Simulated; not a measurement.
**NO on Sr(100): change of the work function**

How does NO on the hollow site change the work function of Sr(100) as the layer fills?

Method: plane-wave DFT, RPBE, built-in PAW, in the first sound run; inputs show where later runs differ.

**1. The starting structure**

The cell holds 4 atoms: 4 Sr. Cell: a = 4.299 Å, b = 4.299 Å, c = 27.120 Å, α = 90.0°, β = 90.0°, γ = 90.0°. Vacuum lies along c.

**2. The clean slab**

The bare slab comes first, as the zero from which every change is counted. The two lowest layers are held at bulk places and the upper ones relax. The dipole correction removes the false field that a one-sided slab makes across the periodic vacuum, so each face gets a flat vacuum level of its own.

Contents of input.yaml:

```yaml
crystal:
  lattice:
    - [4.2992092296, 0.0, 0.0]
    - [0.0, 4.2992092296, 0.0]
    - [0.0, 0.0, 27.12]
  atoms:
    - { symbol: Sr, position: [0.5, 0.5, 0.3318584071] }
    - { symbol: Sr, position: [0.0, 0.0, 0.4439528024] }
    - { symbol: Sr, position: [0.5, 0.5, 0.5560471976] }
    - { symbol: Sr, position: [0.0, 0.0, 0.6681415929] }
kpoints:
  mp_grid: { grid: [7, 7, 1] }
hamiltonian:
  xc: rpbe
scf:
  occupations: { method: fermi_dirac, width: 0.1 }
  convergence: { dr2_threshold: 1.0e-08 }
efield:
  axis: 3
  dipole_correction: true
  ramp_position: 0.97
  ramp_width: 0.06
relax:
  f_tol: 0.02
  max_steps: 60
  constraints: [{ sites: [0, 1] }]
output:
  write_potential: true
  write_density: true
  volumetric_format: npy
```

Launch:

```bash
dft run input.yaml --threads 4 --pin off --max-ram 12288MiB --backend cpu --events-out ev --progress --plain --runs-dir out
```

Numbers of over 12 decimals in the logs are rounded to 6 here.

What it wrote:

```text
Engine: dft, aarch64-unknown-linux-gnu
Pseudopotentials: kind: paw
Pseudopotential: Sr, paw, valence charge 10, recommended cutoff 420 eV (normal), Sr.paw
Functional definition: RPBE
  parameter kappa = 0.804
  parameter beta = 0.066725
  exchange = rpbe_x(kappa = kappa, mu = beta*pi^2/3)
  correlation = pbe_c(beta = beta)
Crystal: 4 atoms, lattice volume = 501.264 Å³
Basis set: ecut = 420 eV, 9763 PW (Γ), exchange–correlation on 60×60×384 points (8 copies of the dense FFT grid, shifted against one another)
Bands: 24, of which v1, the nominal top of the filled ones, is band 20 counted from 1 (19 counted from 0)
Symmetry: 8 space group operations
k-points: 10 of 49
Non-local potential: Sr, projectors of the file, l = 0: 3, l = 1: 2, l = 2: 2
PAW form: soft (Blöchl's): semilocal exchange-correlation on the pseudo side does not see the compensation charge
PAW frozen core: Sr, regenerated for the run's functional, and the local potential with it (the file was generated under x = pbe(κ = 0.804, μ = 0.219515), c = pbe(β = 0.066725))
PAW one-centre angular grid: Sr, 110 points (default); XC on 64 Gauss nodes
Initial density: superposition of atomic densities (neutral atoms: chi_scale 0, normalization atom), corrected by the library's trained network
Initial wavefunctions: pseudopotential atomic-orbital guess
Functional: x = rpbe, c = pbe(β = 0.066725)
SCF iter   1: F=—  HF=-14203.542057 eV  |F-HF|=—  |Δ(HF+E_count)|=         —  Δρ=2.84e-3  dr2=1.30e0  ethr=1.77e-3  p=0.000 e·Å  D=3.62e-14 V/Å  ΔV_dip=-0.00 eV  dr2_dipole=1.06e-9  V_vac-E_F(+/−)=2.25/2.25 eV  ⟨swp⟩=14.5  Hψ=3640  notcnv=0
efield: sawtooth ramp at fractional position 0.9700 (set: `efield.ramp_position`, or a place that a band, a saddle search or an elastic batch's reference lends), width 0.0600; the density the first Hamiltonian is built on has a dipole p = 0.000 e·Å; the dipole correction subtracts the counter field D = 3.62e-14 V/Å, which shifts the + side's vacuum level by -0.00 eV against the − side's; the planar-averaged density in the ramp window peaks in size at 9.4e-7 e/Å³
automatic band count: the SCF goes on with 28 bands, as 24 were too few: the levels above may hold too much charge
preconditioner: auto → LDOS  [metal: Δε(μ)=0.016 eV  Ē_g=2.120 eV  σ=0.100 eV  W_gap=0.04  n_scr=50 (ndim 8)  ℏωp=4.7 eV  f_vac=0.474  D(μ)=5.59/eV (n_scr^D=12)  β→1.0]
SCF iter   2: F=—  HF=-14203.478963 eV  |F-HF|=—  |Δ(HF+E_count)|=   6.31e-2  Δρ=9.74e-4  dr2=1.26e-2  ethr=1.77e-3  p=-0.000 e·Å  D=-1.07e-4 V/Å  ΔV_dip=0.00 eV  dr2_dipole=1.13e-4  V_vac-E_F(+/−)=2.51/2.51 eV  ⟨swp⟩=3.1  Hψ=423  notcnv=0
SCF iter   3: F=—  HF=-14203.483147 eV  |F-HF|=—  |Δ(HF+E_count)|=   4.18e-3  Δρ=5.44e-4  dr2=9.16e-3  ethr=3.15e-5  p=-0.000 e·Å  D=-1.37e-4 V/Å  ΔV_dip=0.00 eV  dr2_dipole=6.89e-5  V_vac-E_F(+/−)=2.48/2.48 eV  ⟨swp⟩=2.0  Hψ=516  notcnv=0
SCF iter   4: F=—  HF=-14203.482872 eV  |F-HF|=—  |Δ(HF+E_count)|=   2.74e-4  Δρ=1.47e-4  dr2=1.39e-3  ethr=2.29e-5  p=0.000 e·Å  D=1.52e-5 V/Å  ΔV_dip=-0.00 eV  dr2_dipole=1.34e-5  V_vac-E_F(+/−)=2.48/2.48 eV  ⟨swp⟩=1.0  Hψ=280  notcnv=0
SCF iter   5: F=—  HF=-14203.482913 eV  |F-HF|=—  |Δ(HF+E_count)|=   4.08e-5  Δρ=4.35e-5  dr2=2.81e-5  ethr=3.49e-6  p=0.000 e·Å  D=5.64e-5 V/Å  ΔV_dip=-0.00 eV  dr2_dipole=5.06e-8  V_vac-E_F(+/−)=2.48/2.48 eV  ⟨swp⟩=1.4  Hψ=291  notcnv=0
SCF iter   6: F=—  HF=-14203.482863 eV  |F-HF|=—  |Δ(HF+E_count)|=   4.96e-5  Δρ=2.22e-5  dr2=5.91e-6  ethr=7.01e-8  p=0.000 e·Å  D=1.85e-5 V/Å  ΔV_dip=-0.00 eV  dr2_dipole=4.28e-8  V_vac-E_F(+/−)=2.48/2.48 eV  ⟨swp⟩=2.6  Hψ=434  notcnv=0
SCF iter   7: F=—  HF=-14203.482929 eV  |F-HF|=—  |Δ(HF+E_count)|=   6.52e-5  Δρ=6.26e-6  dr2=8.09e-7  ethr=1.48e-8  p=0.000 e·Å  D=9.74e-6 V/Å  ΔV_dip=-0.00 eV  dr2_dipole=2.22e-8  V_vac-E_F(+/−)=2.48/2.48 eV  ⟨swp⟩=2.1  Hψ=387  notcnv=0
SCF iter   8: F=—  HF=-14203.482929 eV  |F-HF|=—  |Δ(HF+E_count)|=   1.25e-7  Δρ=1.80e-6  dr2=5.34e-8  ethr=2.02e-9  p=0.000 e·Å  D=3.21e-6 V/Å  ΔV_dip=-0.00 eV  dr2_dipole=3.35e-9  V_vac-E_F(+/−)=2.48/2.48 eV  ⟨swp⟩=3.0  Hψ=507  notcnv=0
SCF iter   9: F=-14203.482929 eV  HF=-14203.482929 eV  |F-HF|=4.99e-9  |Δ(HF+E_count)|=   1.90e-8  Δρ=5.72e-7  dr2=8.45e-9  ethr=2.50e-11  p=0.000 e·Å  D=1.28e-6 V/Å  ΔV_dip=-0.00 eV  dr2_dipole=1.46e-10  V_vac-E_F(+/−)=2.48/2.48 eV  ⟨swp⟩=9.9  Hψ=1949  notcnv=0
SCF 1 converged in 9 iterations: F = -14203.482929 eV  dr2 = 8.45e-9
  greatest PAW one-centre occupation: 0.988 electrons in one spin orbital (limit 2), on the Sr atom at site 0 (counted from 0), in its partial waves of l = 0
relax step   1: F+E_penalty+E_count = -14203.48292871 eV  Δ(F+E_penalty+E_count) = +0.000e0 eV  max|allowed force component| = 5.626e-2 eV/Å  Δτ_max = 0.0000 Å  (9 SCF iters, accepted)
Bands: 28, of which v1, the nominal top of the filled ones, is band 20 counted from 1 (19 counted from 0)
Initial density: handed on by an earlier stage of this run
Initial wavefunctions: those handed on with the density
iter 1 solved again at ethr=2.74e-5 eV; its pass at ethr=3.10e-3 eV (dr2=1.10e-2 eV) is discarded
SCF iter   1: F=—  HF=-14203.485305 eV  |F-HF|=—  |Δ(HF+E_count)|=         —  Δρ=4.11e-4  dr2=1.39e-2  ethr=2.74e-5  p=0.000 e·Å  D=1.29e-6 V/Å  ΔV_dip=-0.00 eV  dr2_dipole=3.12e-3  V_vac-E_F(+/−)=2.48/2.48 eV  ⟨swp⟩=2.2  Hψ=990  notcnv=0
efield: sawtooth ramp at fractional position 0.9700 (set: `efield.ramp_position`, or a place that a band, a saddle search or an elastic batch's reference lends), width 0.0600; the density the first Hamiltonian is built on has a dipole p = 0.000 e·Å; the dipole correction subtracts the counter field D = 1.29e-6 V/Å, which shifts the + side's vacuum level by -0.00 eV against the − side's; the planar-averaged density in the ramp window peaks in size at 8.2e-7 e/Å³
eigensolver tolerance schedule calibrated: the retry pair's looser diagonalisation under-reported the residual by θ = 0.21 (0.10/decade); ethr = c·dr2/N_el runs at the constant in force after the calibration composes with the one it found (an armed cap, an earlier calibration), c = 9.5e-2
preconditioner: auto → LDOS  [metal: Δε(μ)=0.071 eV  Ē_g=2.152 eV  σ=0.100 eV  W_gap=0.17  n_scr=50 (ndim 8)  ℏωp=4.7 eV  f_vac=0.471  D(μ)=5.18/eV (n_scr^D=10)  β→1.0]
SCF iter   2: F=—  HF=-14203.484739 eV  |F-HF|=—  |Δ(HF+E_count)|=   5.66e-4  Δρ=1.09e-4  dr2=5.13e-4  ethr=2.74e-5  p=-0.002 e·Å  D=-8.08e-4 V/Å  ΔV_dip=0.02 eV  dr2_dipole=1.09e-5  V_vac-E_F(+/−)=2.51/2.48 eV  ⟨swp⟩=1.1  Hψ=281  notcnv=0
SCF iter   3: F=—  HF=-14203.484737 eV  |F-HF|=—  |Δ(HF+E_count)|=   1.38e-6  Δρ=5.11e-5  dr2=7.01e-5  ethr=1.22e-6  p=-0.001 e·Å  D=-2.36e-4 V/Å  ΔV_dip=0.01 eV  dr2_dipole=4.15e-6  V_vac-E_F(+/−)=2.49/2.48 eV  ⟨swp⟩=2.2  Hψ=450  notcnv=0
SCF iter   4: F=—  HF=-14203.484690 eV  |F-HF|=—  |Δ(HF+E_count)|=   4.73e-5  Δρ=3.01e-5  dr2=1.40e-5  ethr=1.66e-7  p=-0.000 e·Å  D=-1.20e-4 V/Å  ΔV_dip=0.00 eV  dr2_dipole=1.96e-6  V_vac-E_F(+/−)=2.48/2.48 eV  ⟨swp⟩=2.3  Hψ=467  notcnv=0
SCF iter   5: F=—  HF=-14203.484700 eV  |F-HF|=—  |Δ(HF+E_count)|=   9.80e-6  Δρ=4.79e-6  dr2=3.30e-7  ethr=3.32e-8  p=-0.000 e·Å  D=-2.99e-5 V/Å  ΔV_dip=0.00 eV  dr2_dipole=6.43e-8  V_vac-E_F(+/−)=2.48/2.48 eV  ⟨swp⟩=2.0  Hψ=455  notcnv=0
SCF iter   6: F=—  HF=-14203.484753 eV  |F-HF|=—  |Δ(HF+E_count)|=   5.37e-5  Δρ=1.11e-6  dr2=2.31e-8  ethr=7.83e-10  p=-0.000 e·Å  D=-8.94e-6 V/Å  ΔV_dip=0.00 eV  dr2_dipole=1.37e-10  V_vac-E_F(+/−)=2.48/2.48 eV  ⟨swp⟩=2.3  Hψ=455  notcnv=0
SCF iter   7: F=-14203.484754 eV  HF=-14203.484754 eV  |F-HF|=9.90e-10  |Δ(HF+E_count)|=   2.09e-8  Δρ=5.30e-7  dr2=2.86e-9  ethr=2.37e-11  p=-0.000 e·Å  D=-3.40e-6 V/Å  ΔV_dip=0.00 eV  dr2_dipole=2.50e-11  V_vac-E_F(+/−)=2.48/2.48 eV  ⟨swp⟩=10.6  Hψ=2005  notcnv=0
SCF 2 converged in 7 iterations: F = -14203.484754 eV  dr2 = 2.86e-9
relax step   2: F+E_penalty+E_count = -14203.48475351 eV  Δ(F+E_penalty+E_count) = -1.825e-3 eV  max|allowed force component| = 2.685e-2 eV/Å  Δτ_max = 0.0394 Å  (7 SCF iters, accepted)
SCF iter   1: F=—  HF=-14203.485567 eV  |F-HF|=—  |Δ(HF+E_count)|=         —  Δρ=4.65e-4  dr2=1.49e-2  ethr=4.37e-4  p=-0.000 e·Å  D=-3.40e-6 V/Å  ΔV_dip=0.00 eV  dr2_dipole=1.06e-4  V_vac-E_F(+/−)=2.48/2.48 eV  ⟨swp⟩=5.4  Hψ=779  notcnv=0
efield: sawtooth ramp at fractional position 0.9700 (set: `efield.ramp_position`, or a place that a band, a saddle search or an elastic batch's reference lends), width 0.0600; the density the first Hamiltonian is built on has a dipole p = -0.000 e·Å; the dipole correction subtracts the counter field D = -3.40e-6 V/Å, which shifts the + side's vacuum level by +0.00 eV against the − side's; the planar-averaged density in the ramp window peaks in size at 8.5e-7 e/Å³
preconditioner: auto → LDOS  [metal: Δε(μ)=0.067 eV  Ē_g=2.149 eV  σ=0.100 eV  W_gap=0.16  n_scr=50 (ndim 8)  ℏωp=4.7 eV  f_vac=0.470  D(μ)=5.17/eV (n_scr^D=10)  β→1.0]
SCF iter   2: F=—  HF=-14203.485674 eV  |F-HF|=—  |Δ(HF+E_count)|=   1.07e-4  Δρ=1.83e-4  dr2=6.40e-3  ethr=3.72e-5  p=-0.002 e·Å  D=-6.29e-4 V/Å  ΔV_dip=0.02 eV  dr2_dipole=2.07e-3  V_vac-E_F(+/−)=2.51/2.49 eV  ⟨swp⟩=1.8  Hψ=379  notcnv=0
SCF iter   3: F=—  HF=-14203.485512 eV  |F-HF|=—  |Δ(HF+E_count)|=   1.62e-4  Δρ=7.41e-5  dr2=7.53e-4  ethr=1.60e-5  p=-0.001 e·Å  D=-3.75e-4 V/Å  ΔV_dip=0.01 eV  dr2_dipole=3.42e-4  V_vac-E_F(+/−)=2.49/2.48 eV  ⟨swp⟩=1.0  Hψ=280  notcnv=0
SCF iter   4: F=—  HF=-14203.485523 eV  |F-HF|=—  |Δ(HF+E_count)|=   1.04e-5  Δρ=4.45e-5  dr2=6.49e-5  ethr=1.88e-6  p=-0.001 e·Å  D=-1.90e-4 V/Å  ΔV_dip=0.01 eV  dr2_dipole=3.85e-5  V_vac-E_F(+/−)=2.48/2.48 eV  ⟨swp⟩=1.5  Hψ=285  notcnv=0
SCF iter   5: F=—  HF=-14203.485462 eV  |F-HF|=—  |Δ(HF+E_count)|=   6.06e-5  Δρ=1.11e-5  dr2=1.19e-5  ethr=1.62e-7  p=-0.000 e·Å  D=-1.02e-4 V/Å  ΔV_dip=0.00 eV  dr2_dipole=5.21e-6  V_vac-E_F(+/−)=2.48/2.48 eV  ⟨swp⟩=2.2  Hψ=401  notcnv=0
SCF iter   6: F=—  HF=-14203.485463 eV  |F-HF|=—  |Δ(HF+E_count)|=   1.06e-6  Δρ=4.78e-6  dr2=1.48e-6  ethr=2.97e-8  p=-0.000 e·Å  D=-3.65e-5 V/Å  ΔV_dip=0.00 eV  dr2_dipole=3.94e-7  V_vac-E_F(+/−)=2.48/2.48 eV  ⟨swp⟩=1.3  Hψ=291  notcnv=0
SCF iter   7: F=—  HF=-14203.485530 eV  |F-HF|=—  |Δ(HF+E_count)|=   6.69e-5  Δρ=1.17e-6  dr2=1.32e-7  ethr=3.70e-9  p=-0.000 e·Å  D=-2.25e-5 V/Å  ΔV_dip=0.00 eV  dr2_dipole=4.51e-8  V_vac-E_F(+/−)=2.48/2.48 eV  ⟨swp⟩=1.7  Hψ=304  notcnv=0
SCF iter   8: F=-14203.485530 eV  HF=-14203.485530 eV  |F-HF|=3.97e-10  |Δ(HF+E_count)|=   3.99e-9  Δρ=3.84e-7  dr2=1.83e-9  ethr=2.50e-11  p=-0.000 e·Å  D=-1.87e-5 V/Å  ΔV_dip=0.00 eV  dr2_dipole=1.44e-12  V_vac-E_F(+/−)=2.48/2.48 eV  ⟨swp⟩=9.1  Hψ=2195  notcnv=0
SCF 3 converged in 8 iterations: F = -14203.485530 eV  dr2 = 1.83e-9
relax step   3: F+E_penalty+E_count = -14203.48553006 eV  Δ(F+E_penalty+E_count) = -7.765e-4 eV  max|allowed force component| = 5.077e-3 eV/Å  Δτ_max = 0.0452 Å  (8 SCF iters, accepted)
NSCF: frozen V_eff on 10 k-points
the band table was solved once a step of the walk had ended and its energy, with any forces and stress, was formed, with the checks that follow a solve (1690 applications of the Hamiltonian). They found nothing against the state; the energy, forces and stress were not computed again (output.eigenvalues in the input reference)
SCF converged after 8 iterations
Free energy (F): -14203.485530 eV
Harris-Foulkes:  -14203.485530 eV  (|F-HF|=3.97e-10)
Internal energy: -14203.316218 eV  (E = F + TS)
E sigma→0 (E₀):  -14203.400874 eV
Entropy (-TS):   -0.169312 eV (-42.328 meV/atom)
Fermi energy:    0.971032 eV
Dipole field:    D = -0.000018 V/Å  (p = -0.000049 e·Å, saw-weighted, corrected)
Work function:   Φ+ = 2.4804 eV   Φ− = 2.4799 eV
Levels:          The Fermi level and band energies are counted from a zero that moves with the ramp; work functions are not
--- Per-component energies (eV) ---
  E_band       = -718.199636
  E_kinetic    = 963.392789
  E_local      = -14101.212060  (includes V_loc(G=0)·N_el)
  E_nonlocal   = 807.224035
  E_hartree    = 6203.758960
  E_xc         = -685.774808
  E_vxc        = -635.235247  (∫ρ·V_xc dr)
  E_paw        = -10803.355779  (= ΣΔE_a)
  E_vpaw       = -159.886399  (= ΣTr[D̂ρ^β])
  E_aug_tail   = -0.000004  (compensation charges beyond the density's cutoff)
  E_efield     = 0.000000  (sawtooth field / dipole correction)
  E_vefield    = 0.000029  (∫n·V_field dr)
  E_ewald      = 3412.918168
  E_core_change = -0.267519  (= ΣΔE_core)
  E_smearing   = -0.169312  (= −TS)
  E_closure    = -0.000000  (closes the sum)
  Σ components = -14203.485530   (vs F -14203.485530, Δ=0.00e0)
--- Forces (eV/Å), atoms counted from 1 ---
  atom   1  Sr    -0.00000000     0.00000000    -0.00745607
  atom   2  Sr     0.00000000     0.00000000     0.00417968
  atom   3  Sr    -0.00000000     0.00000000    -0.00178789
  atom   4  Sr    -0.00000000     0.00000000     0.00507715
  max |Σ_I F_I| component: 1.29e-5 eV/Å
--- Band table (eV; the first three rows and the last of 10) ---
  k-point 0: bands = [... 16 lower, -2.3719, -1.8431, -0.9494, -0.0448, 1.4041, 1.4826, 1.4952, 1.7262, ... 4 higher]
  k-point 1: bands = [... 16 lower, -2.1649, -1.6466, -0.7653, 0.1358, 1.4641, 1.4706, 1.5926, 1.7085, ... 4 higher]
  k-point 2: bands = [... 16 lower, -1.5797, -1.1039, -0.2839, 0.5915, 1.1525, 1.4174, 1.5724, 1.8141, ... 4 higher]
  k-point 9: bands = [... 16 lower, 0.3697, 0.6840, 0.7609, 1.0050, 1.3742, 1.4697, 1.5479, 1.5549, ... 4 higher]
--- Relaxed structure (3 steps of the walk, 3 accepted, 0 SCFs on fresh bases) ---
  F+E_penalty+E_count = -14203.48553006 eV   max|allowed force component| = 5.077e-3 eV/Å
  atoms:
    - { symbol: Sr, position: [0.5, 0.5, 0.331858] }
    - { symbol: Sr, position: [0.0, 0.0, 0.443953] }
    - { symbol: Sr, position: [0.5, 0.5, 0.559059] }
    - { symbol: Sr, position: [0, 0.0, 0.671260] }
```

It took 10 s on 4 threads of Arm Neoverse V1, shared host; peak memory 0.69 GiB.

The steps of the relaxation:

```
step  energy less that of the first step (eV)  largest force component (eV/Å)
   1                                   0.0000                          0.0563
   2                                  -0.0018                          0.0268
   3                                  -0.0026                          0.0051
```

The run keeps the 8 symmetry operations that it works with, so distortions that break them were not tested.

The atoms that moved most (Å):

```
atom     dx     dy     dz  length
 Sr4  0.000  0.000  0.085   0.085
 Sr3  0.000  0.000  0.082   0.082
```

The relaxed structure:

```cif
data_structure
_symmetry_space_group_name_H-M 'P 1'
_symmetry_Int_Tables_number 1
_cell_length_a 4.2992
_cell_length_b 4.2992
_cell_length_c 27.1200
_cell_angle_alpha 90.000
_cell_angle_beta 90.000
_cell_angle_gamma 90.000
_cell_volume 501.26
loop_
_atom_site_label
_atom_site_type_symbol
_atom_site_fract_x
_atom_site_fract_y
_atom_site_fract_z
_atom_site_occupancy
Sr1 Sr 0.50000 0.50000 0.33186 1
Sr2 Sr 0.00000 0.00000 0.44395 1
Sr3 Sr 0.50000 0.50000 0.55906 1
Sr4 Sr 0.00000 0.00000 0.67126 1
```

This step gave:

```yaml
energy_at_zero_smearing: -14203.4009 eV
work_function_upper_face: 2.480 eV
dipole_along_the_normal: -4.89e-5 e·Å
```

Running mean over 3.04 Å of the planar mean; the ramp of the sawtooth is left out. Electron's electrostatic potential energy less the Fermi level against z:

z (Å), electron's electrostatic potential energy less the Fermi level (eV) and a bar from the least value:
```
        4       2.47 ##############################
        5       2.42 ##############################
        6       2.16 #############################
        7       0.81 #######################
        8      -3.25 ####
        9      -4.20 
       10      -4.10 
       11      -3.99 #
       12      -3.95 #
       13      -3.82 ##
       14      -3.73 ##
       15      -3.95 #
       16      -3.97 #
       17      -4.06 #
       18      -4.21 
       19      -3.68 ##
       20       0.08 ###################
       21       2.04 ############################
       22       2.40 ##############################
       23       2.47 ##############################
       24       2.48 ##############################
```

The relaxation took 3 steps and lowered the energy by 0.0026 eV; the largest force on the free atoms ends at 0.0051 eV/Å.

The work function of the upper face is 2.48 eV.

[end of part 1 of 6]

[Logs are printed without paths, hosts, clocks, repeated set-up lines and the standing remarks that a program may print on its own settings, such as how far it seeks lower states.]

[Hosts, paths, dates, database ids (printed as entryN), source tags and the programs' standing remarks are cut or masked in the printed files.]

[Maps of the electrostatic potential energy from the program leave out the sawtooth potential of an applied field or a dipole correction, so their vacuum need not be flat; planar profiles and work functions include it.]
